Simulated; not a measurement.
# Calculated records

```cif
data_bib
_symmetry_space_group_name_H-M 'Pm-3m'
_symmetry_Int_Tables_number 221
_cell_length_a 3.3489
_cell_length_b 3.3489
_cell_length_c 3.3489
_cell_angle_alpha 90.000
_cell_angle_beta 90.000
_cell_angle_gamma 90.000
_cell_volume 37.56
loop_
_atom_site_label
_atom_site_type_symbol
_atom_site_symmetry_multiplicity
_atom_site_Wyckoff_symbol
_atom_site_fract_x
_atom_site_fract_y
_atom_site_fract_z
_atom_site_occupancy
B1 B 1 a 0.00000 0.00000 0.00000 1
Bi1 Bi 1 b 0.50000 0.50000 0.50000 1
_calc_subject 'BiB (model cell, started as CsCl type): the cell at rest'
_calc_method 'DFT r2SCAN, scalar-relativistic, plane waves, PAW'
_calc_program 'unnamed code'
_calc_settings_of_one_run 'cutoff 500 eV, 12×12×12 k-mesh, Methfessel-Paxton occupations, smearing width 0.2 eV'
_calc_cost '4 runs, 23 s in all on 4 threads of Arm Neoverse V1, shared host (the runs of this entry)'
_calc_notes 'The structure was built from a prototype and need not be the compound’s stable phase. Spin-orbit coupling is left out, which can matter for the heavy elements here. The starting cell was built on a prototype and not taken from a measurement, so the phase need not exist.'
_calc_space_group_after_relaxation_within_0p01_a 'Pm-3m'
_calc_lattice_constant_a '3.349 Å'
_calc_lattice_constant_b '3.349 Å'
_calc_lattice_constant_c '3.349 Å'
_calc_volume_per_atom '18.8 Å³'
```

[Logs are printed without paths, hosts, clocks, repeated set-up lines and the standing remarks that a program may print on its own settings, such as how far it seeks lower states.]

[Hosts, paths, dates, database ids (printed as entryN), source tags and the programs' standing remarks are cut or masked in the printed files.]
